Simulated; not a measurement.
# The germanene bilayer (AB) between two gates, part 3 of 3

How do the bands of the germanene bilayer (AB) follow a displacement field between two gates?

Plane-wave DFT, PBE-D3(BJ), built-in PAW.

So far. Step 6 (Gated layer, displacement field 2.17 V/nm): There is no gap.

## 7. Gated layer, displacement field 4.34 V/nm

input.yaml reads:

```yaml
crystal:
  lattice:
    - [4.0075073899, 0.0, 0.0]
    - [-2.0037536949, 3.4706032055, 0.0]
    - [0.0, 0.0, 38.6843774425]
  atoms:
    - { symbol: Ge, position: [0.6666666667, 0.3333333333, 0.4446239319] }
    - { symbol: Ge, position: [0.3333333333, 0.6666666667, 0.4636562116] }
    - { symbol: Ge, position: [0.0, 0.0, 0.5363437884] }
    - { symbol: Ge, position: [0.6666666667, 0.3333333333, 0.5553760681] }
  periodic: [true, true, false]
  symmetry: { detect: true }
kpoints:
  mp_grid: { grid: [42, 42, 1] }
  band_path:
    path: [[0, 0, 0], [0.5, 0, 0], [0.33333333, 0.33333333, 0], [0, 0, 0]]
    npoints: 16
hamiltonian:
  xc: pbe
  dispersion: d3bj
scf:
  occupations: { method: fermi_dirac, width: 0.05 }
  convergence: { dr2_threshold: 1.0e-10 }
output:
  forces: true
  eigenvalues: true
  dos: { projected: true, e_range: [-3, 3], de: 0.01 }
  write_potential: true
  write_density: true
  volumetric_format: npy
  elf: true
external_charges:
  - { charge: 0, barrier: 10, axis: 3, height: 25.984, sigma: 0.25 }
  - { charge: -0.03338, axis: 3, height: 27.484, sigma: 0.5 }
  - { charge: 0, barrier: 10, axis: 3, height: 12.7, sigma: 0.25 }
  - { charge: 0.03338, axis: 3, height: 11.2, sigma: 0.5 }
```

Run with:

```console
$ dft run input.yaml --threads 4 --pin off --max-ram 6144MiB --backend cpu --events-out ev --progress --plain --runs-dir out
```

Numbers of over 12 decimals in the logs are rounded to 6 here.

Log:

```text
[...]
Crystal: 4 atoms, lattice volume = 538.040 Å³
Basis set: ecut = 420 eV, 10569 PW (Γ), exchange–correlation on 54×54×540 points (8 copies of the dense FFT grid, shifted against one another)
Bands: 34, of which v1, the nominal top of the filled ones, is band 28 counted from 1 (27 counted from 0)
Symmetry: 6 space group operations
k-points: 169 of 1764 (time reversal used)
[...]
--- Band table (eV; the first three rows and the last of 169) ---
  k-point 0: bands = [... 24 lower, -4.8960, -4.8960, -4.8246, -4.8246, -3.9273, -3.4819, -2.4297, -0.9498, ... 2 higher]
  k-point 1: bands = [... 24 lower, -5.0435, -4.9226, -4.9067, -4.8266, -3.7833, -3.3903, -2.4276, -0.9962, ... 2 higher]
  k-point 2: bands = [... 24 lower, -5.3554, -5.0955, -4.9884, -4.8444, -3.4898, -3.1683, -2.4211, -1.1011, ... 2 higher]
  k-point 168: bands = [... 24 lower, -8.3249, -8.2641, -5.2152, -4.6909, -4.6182, -3.9843, 0.1668, 0.3292, ... 2 higher]
[key lines of the parts left out:]
SCF converged after 12 iterations
Free energy (F): -17178.912365 eV
Fermi energy:    -4.538998 eV
```

Elapsed: 2.3 min, on 4 threads of Arm Neoverse V1, shared host; peak memory 2.3 GiB; 9.3 min of CPU time.

There is no gap.

## 8. The series together

This step: plane-wave DFT, PBE-D3(BJ), built-in PAW; response to a displacement field between two gates.

The potential behind each gate is read from every run and counted from the uncharged case.

Numbers from this step:

```yaml
electrostatic_distance_between_the_gates: 9.379 Å
geometric_distance_between_the_gates: 16.28 Å
```

Electron's potential behind the upper gate less behind the lower, less the value without field. Step of the electron's potential energy between the gates against displacement field D/eps0:

```
displacement field D/eps0 (V/nm)  step of the electron's potential energy between the gates (eV)
                            0.00                                                               0
                            0.54                                                           0.510
                            1.09                                                            1.02
                            2.17                                                            2.04
                            4.34                                                            4.07
```

By hand: 4.34 V/nm over the 16.28 Å between the sheets would give 7.07 V in vacuum; the run has 4.07 V, as over 9.38 Å.

## 9. The same run with other settings

This step: plane-wave DFT, PBE-D3(BJ), built-in PAW.

A run with a changed input: it repeats the earlier run at 0.543 V/nm with scf.occupations.width from 0.05 removed, scf.occupations.method from fermi_dirac to tetrahedron_uncorrected, kpoints.mp_grid.grid from [42, 42, 1] to [21, 21, 1] and basis.xc_grid to 1.

input.yaml, the sections that differ from step 7:

```yaml
kpoints:
  mp_grid: { grid: [21, 21, 1] }
  band_path:
    path: [[0, 0, 0], [0.5, 0, 0], [0.33333333, 0.33333333, 0], [0, 0, 0]]
    npoints: 16
scf:
  occupations: { method: tetrahedron_uncorrected }
  convergence: { dr2_threshold: 1.0e-10 }
output:
  forces: true
  eigenvalues: true
  write_potential: true
  write_density: true
  volumetric_format: npy
external_charges:
  - { charge: 0, barrier: 10, axis: 3, height: 25.984, sigma: 0.25 }
  - { charge: -0.004173, axis: 3, height: 27.484, sigma: 0.5 }
  - { charge: 0, barrier: 10, axis: 3, height: 12.7, sigma: 0.25 }
  - { charge: 0.004173, axis: 3, height: 11.2, sigma: 0.5 }
basis:
  xc_grid: 1
# crystal, hamiltonian: as in step 7
```

Log:

```text
[...]
Crystal: 4 atoms, lattice volume = 538.040 Å³
Basis set: ecut = 420 eV, 10569 PW (Γ)
Bands: 34, of which v1, the nominal top of the filled ones, is band 28 counted from 1 (27 counted from 0)
Symmetry: 6 space group operations
k-points: 48 of 441 (time reversal used)
[...]
SCF iter  17: F=-17178.973209 eV  HF=-17178.973209 eV  |F-HF|=9.46e-11  |Δ(HF+E_count)|=  3.64e-12  Δρ=6.52e-8  dr2=5.29e-11  ethr=1.00e-12  ⟨swp⟩=16.0  Hψ=12091  notcnv=0
SCF 1 converged in 17 iterations: F = -17178.973209 eV  dr2 = 5.29e-11
[...]
SCF converged after 17 iterations
Free energy (F): -17178.973209 eV
[...]
Internal energy: -17178.973201 eV  (E = F + TS)
E sigma→0 (E₀):  -17178.973209 eV
Entropy (-TS):   -0.000007 eV (-0.002 meV/atom)
Fermi energy:    -4.555368 eV
[...]
--- Forces (eV/Å), atoms and charges each counted from 1 ---
  atom   1  Ge     0.00000000     0.00000000    -0.00185511
  atom   2  Ge     0.00000000     0.00000000    -0.00960491
  atom   3  Ge     0.00000000     0.00000000     0.01274773
  atom   4  Ge     0.00000000     0.00000000    -0.00118439
  external charge   1     0.00000000     0.00000000     0.00096624
  external charge   2     0.00000000     0.00000000    -0.00011330
  external charge   3     0.00000000     0.00000000    -0.00109998
  external charge   4     0.00000000     0.00000000     0.00011325
  max |Σ_I F_I| component, the external charges' with the atoms': 3.05e-5 eV/Å
--- Band table (eV; the first three rows and the last of 48) ---
  k-point 0: bands = [... 24 lower, -4.8630, -4.8630, -4.8241, -4.8241, -3.9066, -3.4609, -2.3887, -0.9318, ... 2 higher]
  k-point 1: bands = [... 24 lower, -5.3343, -5.0825, -4.9651, -4.8342, -3.4683, -3.1467, -2.3829, -1.0832, ... 2 higher]
  k-point 2: bands = [... 24 lower, -6.0499, -5.4928, -5.1676, -4.9363, -2.8872, -2.6055, -2.3625, -1.2758, ... 2 higher]
  k-point 47: bands = [... 24 lower, -8.2794, -8.2765, -5.1956, -4.6407, -4.6361, -3.9715, 0.2666, 0.2841, ... 2 higher]
```

Run time: 43 s. Hardware: 4 threads; peak memory 1.1 GiB; 2.8 min of CPU time.

```
                                                                                quantity  this run  earlier run  difference
potential beyond the upper barrier and gate, less the barrier, from the Fermi level (eV)     4.808        4.777       0.031
```

It moves by +0.0306 eV.

The change shows in the results, which are not taken further.

## 10. A changed input

Another changed input: it repeats the earlier run at 0.543 V/nm with basis.ecutwfc to 40.4 Ry and kpoints.mp_grid.grid from [42, 42, 1] to [28, 28, 1].

input.yaml, as its differences from that of step 9:

```diff
@@ -13,3 +13,3 @@
 kpoints:
-  mp_grid: { grid: [21, 21, 1] }
+  mp_grid: { grid: [28, 28, 1] }
   band_path:
@@ -21,3 +21,3 @@
 scf:
-  occupations: { method: tetrahedron_uncorrected }
+  occupations: { method: fermi_dirac, width: 0.05 }
   convergence: { dr2_threshold: 1.0e-10 }
@@ -35,2 +35,2 @@
 basis:
-  xc_grid: 1
+  ecutwfc: "40.4 Ry"
```

Log:

```text
[...]
Crystal: 4 atoms, lattice volume = 538.040 Å³
Basis set: ecut = 549.670002 eV, 15837 PW (Γ), exchange–correlation on 64×64×600 points (8 copies of the dense FFT grid, shifted against one another)
Bands: 34, of which v1, the nominal top of the filled ones, is band 28 counted from 1 (27 counted from 0)
Symmetry: 6 space group operations
k-points: 80 of 784 (time reversal used)
[...]
SCF iter  12: F=-17178.979964 eV  HF=-17178.979964 eV  |F-HF|=3.64e-12  |Δ(HF+E_count)|=  4.69e-10  Δρ=3.40e-8  dr2=1.44e-11  ethr=1.00e-12  ⟨swp⟩=20.0  Hψ=23418  notcnv=0
SCF 1 converged in 12 iterations: F = -17178.979964 eV  dr2 = 1.44e-11
[...]
SCF converged after 12 iterations
Free energy (F): -17178.979964 eV
[...]
Internal energy: -17178.976351 eV  (E = F + TS)
E sigma→0 (E₀):  -17178.978158 eV
Entropy (-TS):   -0.003613 eV (-0.903 meV/atom)
Fermi energy:    -4.522882 eV
[...]
--- Forces (eV/Å), atoms and charges each counted from 1 ---
  atom   1  Ge    -0.00000000     0.00000000    -0.00106730
  atom   2  Ge    -0.00000000     0.00000000    -0.00370291
  atom   3  Ge     0.00000000     0.00000000     0.00592974
  atom   4  Ge     0.00000000    -0.00000000    -0.00102326
  external charge   1     0.00000000     0.00000000     0.00096911
  external charge   2     0.00000000     0.00000000    -0.00011329
  external charge   3     0.00000000     0.00000000    -0.00110482
  external charge   4     0.00000000     0.00000000     0.00011326
  max |Σ_I F_I| component, the external charges' with the atoms': 5.35e-7 eV/Å
--- Band table (eV; the first three rows and the last of 80) ---
  k-point 0: bands = [... 24 lower, -4.8619, -4.8619, -4.8223, -4.8223, -3.9049, -3.4594, -2.3879, -0.9305, ... 2 higher]
  k-point 1: bands = [... 24 lower, -5.1659, -4.9802, -4.9256, -4.8225, -3.6213, -3.2674, -2.3846, -1.0252, ... 2 higher]
  k-point 2: bands = [... 24 lower, -5.6891, -5.2962, -5.0566, -4.8723, -3.1550, -2.8706, -2.3749, -1.1958, ... 2 higher]
  k-point 79: bands = [... 24 lower, -8.2888, -8.2386, -5.2484, -4.6642, -4.5588, -3.9657, 0.1970, 0.3674, ... 2 higher]
```

The job ended after 1.8 min (4 threads; peak memory 2 GiB; 7.3 min of CPU time).

```
                                                                                quantity  this run  earlier run  difference
potential beyond the upper barrier and gate, less the barrier, from the Fermi level (eV)     4.778        4.777      6.0e-4
```

Nothing in the table moves by 0.01 in its unit.

The change did no harm here.

## 11. Results

| Item | Value |
| --- | --- |
| gap with uncharged gates | none |
| electrostatic distance between the gates | 9.38 Å |
| geometric distance between the gates | 16.3 Å |
| gap at 4.34 V/nm | none |

The stack has no gap, with or without a field of 4.3 V/nm. The layers screen the field: the voltage is that of a vacuum gap 6.9 Å narrower than the real distance. The gates are charged sheets behind model barriers, not atoms. Gaps are the smaller of those on the path and on the mesh; band edges between these points would make them smaller still. Spin-orbit coupling is left out.

[Logs are printed without paths, hosts, clocks, repeated set-up lines and the standing remarks that a program may print on its own settings, such as how far it seeks lower states.]

[Hosts, paths, dates, database ids (printed as entryN), source tags and the programs' standing remarks are cut or masked in the printed files.]

[Maps of the electrostatic potential energy from the program leave out the sawtooth potential of an applied field or a dipole correction, so their vacuum need not be flat; planar profiles and work functions include it.]
